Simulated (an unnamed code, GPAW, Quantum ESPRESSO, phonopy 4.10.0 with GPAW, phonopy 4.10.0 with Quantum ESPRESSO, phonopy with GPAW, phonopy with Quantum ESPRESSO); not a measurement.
# LiHgI3 (Pm-3m): what a setting does to phonons from forces

Aim: how the phonons of LiHgI3 (Pm-3m) from displaced cells move with one setting.

Program: Quantum ESPRESSO 7.5. Level of theory: DFT LDA, scalar-relativistic, plane waves, JTH PAW pseudopotentials (first level). Results are calculated unless marked as measured.

Report form: the programs' logs are mostly left out.

The structure was built from a prototype and need not be the compound's stable phase.

### 1. Set-up

It takes space group Pm-3m (No. 221, cubic). Conventional cell: a = 6.311 Å, b = 6.311 Å, c = 6.311 Å, α = 90.00°, β = 90.00°, γ = 90.00°. Nearest to Li lie 12 I at 4.46 Å. Nearest to Hg lie 6 I at 3.16 Å. I has 2 Hg at 3.16 Å nearest. Farther neighbours and most contacts between anions are not listed.

### 2. A probe with smearing

A cheap run with smearing and empty bands tells whether the crystal has a gap, which sets the smearing width and the k meshes later on.

This step: DFT LDA, scalar-relativistic, plane waves, PAW; PAW set soft_1 (unnamed code).

input.yaml reads:

```yaml
crystal:
  lattice:
    - [6.3112, 0.0, 0.0]
    - [0.0, 6.3112, 0.0]
    - [0.0, 0.0, 6.3112]
  atoms:
    - { symbol: Li, position: [0.0, 0.0, 0.0] }
    - { symbol: Hg, position: [0.5, 0.5, 0.5] }
    - { symbol: I, position: [0.5, 0.5, 0.0] }
    - { symbol: I, position: [0.5, 0.0, 0.5] }
    - { symbol: I, position: [0.0, 0.5, 0.5] }
kpoints:
  mp_grid: { grid: [4, 4, 4] }
hamiltonian:
  xc: lda
  pseudopotentials: { kind: paw, paw: { folder: soft_1 }, xc_functional: pbe }
scf:
  occupations: { method: gaussian, width: 0.1 }
output:
  forces: true
  stress: true
  eigenvalues: true
```

Run with:

```
$ dft run input.yaml --threads 4 --pin off --max-ram 9216MiB --backend cpu --events-out ev --progress --plain --runs-dir out
```

Elapsed: 1.9 s, on 4 threads of Arm Neoverse V2, shared host; peak memory 0.57 GiB; 6.6 s of CPU time.

Worked out from the results:

```yaml
pressure: -3.456 GPa
volume_per_atom: 50.28 Å³
gap_on_the_k_mesh: 0 eV
```

No gap opens on this mesh, so smearing is kept; the start stands at -3.5 GPa.

### 3. Relaxing the cell, Quantum ESPRESSO LDA

A level has its own equilibrium cell, which is sought here; levels that aren't relaxed below take the first one's cell. Plane waves with JTH PAW potentials: the basis doesn't move with the atoms and converges with the cutoff.

This step: DFT LDA, scalar-relativistic, plane waves, JTH PAW pseudopotentials (Quantum ESPRESSO 7.5).

relax.py reads:

```python
import os
import numpy as np
from ase.io import read, write
from ase.calculators.espresso import Espresso, EspressoProfile
from ase.constraints import FixSymmetry
from ase.optimize import BFGS
from ase.filters import FrechetCellFilter

def calculator(label):
    return Espresso(profile=EspressoProfile(command='mpirun -n 4 pw.x -nk 4', pseudo_dir=os.path.abspath('pseudo')), directory=label,
                    pseudopotentials={'Li': 'Li.upf', 'Hg': 'Hg.upf', 'I': 'I.upf'}, kpts=(6, 6, 6),
                    input_data=dict(ecutwfc=68.0, ecutrho=340.0, occupations='smearing', smearing='fd', degauss=0.00735, conv_thr=1e-10,
                                    mixing_beta=0.7, electron_maxstep=200, tprnfor=True, tstress=True))

atoms = read('POSCAR')
atoms.set_constraint(FixSymmetry(atoms, symprec=1e-3))
atoms.calc = calculator('relax')
opt = BFGS(FrechetCellFilter(atoms), trajectory='relax.traj')
if not opt.run(fmax=0.002, steps=80):
    raise RuntimeError('relaxation not converged')
print('cell', atoms.cell.cellpar().round(4), 'volume per atom', round(atoms.get_volume() / len(atoms), 4))
```

POSCAR reads:

```
Li Hg I 
 1.0000000000000000
     6.3112000000000004    0.0000000000000000    0.0000000000000000
     0.0000000000000000    6.3112000000000004    0.0000000000000000
     0.0000000000000000    0.0000000000000000    6.3112000000000004
 Li  Hg  I  
   1   1   3
Direct
  0.0000000000000000  0.0000000000000000  0.0000000000000000
  0.4999999999999999  0.4999999999999999  0.4999999999999999
  0.4999999999999999  0.4999999999999999  0.0000000000000000
  0.4999999999999999  0.0000000000000000  0.4999999999999999
  0.0000000000000000  0.4999999999999999  0.4999999999999999
```

Run with:

```
$ python relax.py
```

Relaxation path:

| step | energy less that of the first step (eV) | volume (Å³) |
| --- | --- | --- |
| 1 | 0.0000 | 251.38 |
| 2 | -0.0483 | 249.09 |
| 3 | -0.5745 | 220.93 |
| 4 | -0.8165 | 195.94 |
| 5 | -0.8194 | 192.46 |
| 6 | -0.8197 | 193.17 |

| conventional cell, symmetrised | before | after | change |
| --- | --- | --- | --- |
| a (Å) | 6.311 | 5.781 | -8.4 % |
| b (Å) | 6.311 | 5.781 | -8.4 % |
| c (Å) | 6.311 | 5.781 | -8.4 % |
| volume (Å³/atom) | 50.28 | 38.63 | -23.2 % |

The relaxed structure:

```
Li Hg I
1.0
     5.78073    0.00000    0.00000
     0.00000    5.78073    0.00000
     0.00000    0.00000    5.78073
Li Hg I
1 1 3
Cartesian
  0.0000 0.0000 0.0000
  2.8904 2.8904 2.8904
  2.8904 2.8904 0.0000
  2.8904 0.0000 2.8904
  0.0000 2.8904 2.8904
```

Numbers from this step:

```yaml
volume_per_atom: 38.63 Å³
```

The cutoff is raised for this step, since the stress converges more slowly than the forces and a low one would shrink the cell.

### 4. Forces on displaced atoms, Quantum ESPRESSO LDA (own cell)

At the zone centre all cells move alike, so single atoms of the unit cell are moved, by 0.02 Å along the few directions that symmetry leaves unlike. A plane-wave run of another program serves as the yardstick of the series.

forces.py reads:

```python
import os
import numpy as np
from ase.io import read, write
from ase.calculators.espresso import Espresso, EspressoProfile
from glob import glob

def calculator(label):
    return Espresso(profile=EspressoProfile(command='mpirun -n 4 pw.x -nk 4', pseudo_dir=os.path.abspath('pseudo')), directory=label,
                    pseudopotentials={'Li': 'Li.upf', 'Hg': 'Hg.upf', 'I': 'I.upf'}, kpts=(6, 6, 6),
                    input_data=dict(ecutwfc=50.0, ecutrho=250.0, occupations='smearing', smearing='fd', degauss=0.00735, conv_thr=1e-10,
                                    mixing_beta=0.7, electron_maxstep=200, tprnfor=True, tstress=False))

forces = []
for name in sorted(glob('POSCAR-*')):
    atoms = read(name, format='vasp')
    atoms.calc = calculator(name.replace('POSCAR', 'disp'))
    forces.append(atoms.get_forces())
    print(name, 'energy', round(atoms.get_potential_energy(), 6), 'eV  largest force', round(float(abs(forces[-1]).max()), 5), 'eV/A', flush=True)
np.save('forces.npy', np.array(forces))
```

POSCAR reads:

```
Li Hg I 
 1.0000000000000000
     5.7807297999999978    0.0000000000000000    0.0000000000000000
     0.0000000000000000    5.7807297999999978    0.0000000000000000
     0.0000000000000000    0.0000000000000000    5.7807297999999978
 Li  Hg  I  
   1   1   3
Direct
  0.0000000000000000  0.0000000000000000  0.0000000000000000
  0.5000000000000000  0.5000000000000000  0.5000000000000000
  0.5000000000000000  0.5000000000000000  0.0000000000000000
  0.5000000000000000  0.0000000000000000  0.5000000000000000
  0.0000000000000000  0.5000000000000000  0.5000000000000000
```

displace.py reads:

```python
import phonopy
from phonopy.interface.calculator import read_crystal_structure, write_supercells_with_displacements

cell, info = read_crystal_structure('POSCAR', interface_mode='vasp')
ph = phonopy.Phonopy(cell, supercell_matrix=[1, 1, 1], primitive_matrix='P')
ph.generate_displacements(distance=0.02)
write_supercells_with_displacements('vasp', ph.supercell, ph.supercells_with_displacements)
ph.save('phonopy_disp.yaml')
print(len(ph.supercells_with_displacements), 'displaced supercells of', len(ph.supercell), 'atoms')
```

Run with:

```
$ python displace.py
$ python forces.py
```

The largest force components lie between 0.014 and 0.096 eV/Å. The forces are taken at 50 Ry, well under the cutoff of the relaxation, so they carry a larger basis error.

### 5. From forces to phonons, Quantum ESPRESSO LDA (own cell)

Forces over shifts give the constants, symmetry fills in the rest, and the drift of the forces is removed so that the acoustic modes vanish at Γ.

phonons.py reads:

```python
import numpy as np
import phonopy

ph = phonopy.load('phonopy_disp.yaml', produce_fc=False, is_nac=False)
f = np.load('forces.npy')
ph.forces = f - f.mean(axis=1, keepdims=True)
ph.produce_force_constants()
ph.symmetrize_force_constants()
ph.run_qpoints([[0, 0, 0]])
print('THz', np.round(ph.qpoints.frequencies[0], 3))
ph.set_irreps([0, 0, 0], degeneracy_tolerance=0.05)
ph.show_irreps()
```

Run with:

```
$ python phonons.py
```

Worked out from the results:

| Quantity | Value |
| --- | --- |
| highest optical zone-centre mode (no LO-TO term) | 141.0 cm⁻¹ |
| lowest optical zone-centre mode | -165.5 cm⁻¹ |

No LO-TO term; unit eigenvectors of the mass-weighted matrix. Modes at Γ, with each element's share of the kinetic energy (negative means imaginary):

```
mode  frequency (cm⁻¹)  symmetry  Li %  Hg %  I %
   1            -165.5       T1u    97     0    3
   2            -165.5       T1u    97     0    3
   3            -165.5       T1u    97     0    3
   4             -23.8       T2u     0     0  100
   5             -23.8       T2u     0     0  100
   6             -23.8       T2u     0     0  100
   7               0.0       T1u     1    34   65
   8               0.0       T1u     1    34   65
   9               0.0       T1u     1    34   65
  10              35.0       T1u     2    42   56
  11              35.0       T1u     2    42   56
  12              35.0       T1u     2    42   56
  13             141.0       T1u     0    24   76
  14             141.0       T1u     0    24   76
  15             141.0       T1u     0    24   76
```

Displacements in mode 1 (-165.5 cm⁻¹), the largest set to 1:
```
Li1  0.00 -0.19  1.00
Hg2  0.00  0.00  0.00
I3   0.00  0.01  0.00
I4   0.00  0.00 -0.03
I5   0.00  0.01 -0.03
```

Displacements in mode 15 (141.0 cm⁻¹), the largest set to 1:
```
Li1  0.00 -0.03 -0.11
Hg2  0.00 -0.11 -0.46
I3   0.00 -0.03  1.00
I4   0.00  0.23 -0.14
I5   0.00 -0.03 -0.14
```

The lowest optical mode at Γ is imaginary, 166i cm⁻¹.

### 6. Displaced cells, grid spacing 0.13 Å

On a coarse grid the energy ripples as an atom moves between points, which second derivatives magnify. Atomic orbitals (dzp) on a grid make a smaller and less complete basis than plane waves.

This step: DFT LDA, scalar-relativistic, numerical atomic orbitals (dzp), GPAW PAW setups (GPAW 26.7.0).

forces.py reads:

```python
import os
import numpy as np
from ase.io import read, write
from gpaw import GPAW, FermiDirac
from glob import glob
from ase.parallel import parprint, world

def calculator(label):
    return GPAW(mode='lcao', basis='dzp', h=0.13, xc='LDA', kpts={'size': (6, 6, 6), 'gamma': True},
                occupations=FermiDirac(0.1), convergence={'density': 1e-7}, maxiter=200, txt=label + '.txt')

forces = []
for name in sorted(glob('POSCAR-*')):
    atoms = read(name, format='vasp')
    atoms.calc = calculator(name.replace('POSCAR', 'disp'))
    forces.append(atoms.get_forces())
    parprint(name, 'energy', round(atoms.get_potential_energy(), 6), 'eV  largest force', round(float(abs(forces[-1]).max()), 5), 'eV/A', flush=True)
if world.rank == 0:
    np.save('forces.npy', np.array(forces))
```

POSCAR is that of step 4.

displace.py is that of step 4.

Run with:

```
$ python displace.py
$ mpirun -n 4 gpaw python forces.py
```

The largest force components lie between 0.013 and 0.10 eV/Å.

### 7. Force constants by phonopy, grid spacing 0.13 Å

phonons.py is that of step 5.

Run with:

```
$ python phonons.py
```

The highest optical mode goes from 141 cm⁻¹ in the first run to 146 cm⁻¹ in the same cell.

### 8. The two compared: Quantum ESPRESSO LDA JTH PAW 50 (own cell) and GPAW LDA dzp, h 0.13

Both runs label their modes, so like is set beside like.

Numbers from this step:

| Item | Value |
| --- | --- |
| root-mean-square difference | 15.74 cm⁻¹ |
| largest difference | 30.47 cm⁻¹ |

Optical modes, paired by symmetry label. Frequencies side by side, by row:

```
q (reciprocal lattice)  mode  Quantum ESPRESSO LDA JTH PAW 50 (own cell) (cm⁻¹)  GPAW LDA dzp, h 0.13 (cm⁻¹)
                 0 0 0     1                                             -165.5                         -162
                 0 0 0     2                                             -165.5                         -162
                 0 0 0     3                                             -165.5                         -162
                 0 0 0     4                                             -23.84                        -28.6
                 0 0 0     5                                             -23.84                        -28.6
                 0 0 0     6                                             -23.84                        -28.6
                 0 0 0    10                                                 35                         4.53
                 0 0 0    11                                                 35                         4.53
                 0 0 0    12                                                 35                         4.53
                 0 0 0    13                                                141                        146.2
                 0 0 0    14                                                141                        146.2
                 0 0 0    15                                                141                        146.2
```

The largest difference on the solved modes is 30.5 cm⁻¹, 18 % of the first level's largest frequency in size, on a mode that goes from 35 to 5 cm⁻¹.

### 9. Displaced cells, grid spacing 0.28 Å

forces.py: that of step 6 with these lines changed.

```diff
@@ -8,3 +8,3 @@
 def calculator(label):
-    return GPAW(mode='lcao', basis='dzp', h=0.13, xc='LDA', kpts={'size': (6, 6, 6), 'gamma': True},
+    return GPAW(mode='lcao', basis='dzp', h=0.28, xc='LDA', kpts={'size': (6, 6, 6), 'gamma': True},
                 occupations=FermiDirac(0.1), convergence={'density': 1e-7}, maxiter=200, txt=label + '.txt')
```

POSCAR is that of step 6.

displace.py is that of step 6.

Run with:

```
$ python displace.py
$ mpirun -n 4 gpaw python forces.py
```

The largest force components lie between 0.017 and 0.14 eV/Å. The forces don't sum to zero: up to 0.036 eV/Å is left over, a ripple of the grid that the frequencies inherit.

### 10. From forces to phonons, grid spacing 0.28 Å

phonons.py is that of step 7.

Run with:

```
$ python phonons.py
```

The highest optical mode goes from 141 cm⁻¹ in the first run to 160 cm⁻¹ in the same cell.

### 11. The two compared: Quantum ESPRESSO LDA JTH PAW 50 (own cell) and GPAW LDA dzp, h 0.28

Numbers from this step:

```
root-mean-square difference : 44.31 cm⁻¹
largest difference          : 82.5 cm⁻¹
```

Optical modes, paired by symmetry label. Frequencies side by side, by row:

```csv
q (reciprocal lattice),mode,Quantum ESPRESSO LDA JTH PAW 50 (own cell) (cm⁻¹),"GPAW LDA dzp, h 0.28 (cm⁻¹)"
0 0 0,1,-165.5,-141.2
0 0 0,2,-165.5,-141.2
0 0 0,3,-165.5,-141.2
0 0 0,4,-23.84,58.66
0 0 0,5,-23.84,58.66
0 0 0,6,-23.84,58.66
0 0 0,10,35,43.89
0 0 0,11,35,43.89
0 0 0,12,35,43.89
0 0 0,13,141,160.5
0 0 0,14,141,160.5
0 0 0,15,141,160.5
```

The largest difference on the solved modes is 82.5 cm⁻¹, 50 % of the first level's largest frequency in size, on a mode that goes from 24i to 59 cm⁻¹.

### 12. Displaced cells, grid spacing 0.24 Å

forces.py: that of step 9 with these lines changed.

```diff
@@ -8,3 +8,3 @@
 def calculator(label):
-    return GPAW(mode='lcao', basis='dzp', h=0.28, xc='LDA', kpts={'size': (6, 6, 6), 'gamma': True},
+    return GPAW(mode='lcao', basis='dzp', h=0.24, xc='LDA', kpts={'size': (6, 6, 6), 'gamma': True},
                 occupations=FermiDirac(0.1), convergence={'density': 1e-7}, maxiter=200, txt=label + '.txt')
```

POSCAR is that of step 9.

displace.py is that of step 9.

Run with:

```
$ python displace.py
$ mpirun -n 4 gpaw python forces.py
```

Hardware: 4 MPI ranks.

The largest force components lie between 0.016 and 0.10 eV/Å. The forces don't sum to zero: up to 0.013 eV/Å is left over, a ripple of the grid that the frequencies inherit.

### 13. From forces to phonons, grid spacing 0.24 Å

phonons.py is that of step 10.

Run with:

```
$ python phonons.py
```

The highest optical mode goes from 141 cm⁻¹ in the first run to 144 cm⁻¹ in the same cell.

### 14. Side by side: Quantum ESPRESSO LDA JTH PAW 50 (own cell) and GPAW LDA dzp, h 0.24

Worked out from the results:

```
root-mean-square difference : 15.81 cm⁻¹
largest difference          : 21.96 cm⁻¹
```

Optical modes, paired by symmetry label. Frequencies side by side, by row:

```
q (reciprocal lattice)  mode  Quantum ESPRESSO LDA JTH PAW 50 (own cell) (cm⁻¹)  GPAW LDA dzp, h 0.24 (cm⁻¹)
                 0 0 0     1                                             -165.5                       -177.9
                 0 0 0     2                                             -165.5                       -177.9
                 0 0 0     3                                             -165.5                       -177.9
                 0 0 0     4                                             -23.84                        -45.8
                 0 0 0     5                                             -23.84                        -45.8
                 0 0 0     6                                             -23.84                        -45.8
                 0 0 0    10                                                 35                        16.23
                 0 0 0    11                                                 35                        16.23
                 0 0 0    12                                                 35                        16.23
                 0 0 0    13                                                141                        144.3
                 0 0 0    14                                                141                        144.3
                 0 0 0    15                                                141                        144.3
```

The largest difference on the solved modes is 22.0 cm⁻¹, 13 % of the first level's largest frequency in size, on a mode that goes from 24i to 46i cm⁻¹.

### 15. Displaced cells, grid spacing 0.2 Å

forces.py: that of step 12 with these lines changed.

```diff
@@ -8,3 +8,3 @@
 def calculator(label):
-    return GPAW(mode='lcao', basis='dzp', h=0.24, xc='LDA', kpts={'size': (6, 6, 6), 'gamma': True},
+    return GPAW(mode='lcao', basis='dzp', h=0.2, xc='LDA', kpts={'size': (6, 6, 6), 'gamma': True},
                 occupations=FermiDirac(0.1), convergence={'density': 1e-7}, maxiter=200, txt=label + '.txt')
```

POSCAR is that of step 12.

displace.py is that of step 12.

Run with:

```
$ python displace.py
$ mpirun -n 4 gpaw python forces.py
```

The largest force components lie between 0.0077 and 0.11 eV/Å. The forces don't sum to zero: up to 0.0082 eV/Å is left over, a ripple of the grid that the frequencies inherit.

### 16. From forces to phonons, grid spacing 0.2 Å

phonons.py is that of step 13.

Run with:

```
$ python phonons.py
```

The highest optical mode goes from 141 cm⁻¹ in the first run to 149 cm⁻¹ in the same cell.

### 17. Side by side: Quantum ESPRESSO LDA JTH PAW 50 (own cell) and GPAW LDA dzp, h 0.2

Worked out from the results:

```
root-mean-square difference : 23.21 cm⁻¹
largest difference          : 40.71 cm⁻¹
```

Optical modes, paired by symmetry label. Frequencies side by side, by row:

```csv
q (reciprocal lattice),mode,Quantum ESPRESSO LDA JTH PAW 50 (own cell) (cm⁻¹),"GPAW LDA dzp, h 0.2 (cm⁻¹)"
0 0 0,1,-165.5,-124.8
0 0 0,2,-165.5,-124.8
0 0 0,3,-165.5,-124.8
0 0 0,4,-23.84,-5.06
0 0 0,5,-23.84,-5.06
0 0 0,6,-23.84,-5.06
0 0 0,10,35,25.7
0 0 0,11,35,25.7
0 0 0,12,35,25.7
0 0 0,13,141,148.7
0 0 0,14,141,148.7
0 0 0,15,141,148.7
```

The largest difference on the solved modes is 40.7 cm⁻¹, 25 % of the first level's largest frequency in size, on a mode that goes from 166i to 125i cm⁻¹.

(Part 1 of 2 ends here.)

[Host names and launcher messages were left out of these logs when they were recorded.]

[Logs are printed without paths, hosts, clocks, repeated set-up lines and the standing remarks that a program may print on its own settings, such as how far it seeks lower states.]

[Hosts, paths, dates, database ids (printed as entryN), source tags and the programs' standing remarks are cut or masked in the printed files.]
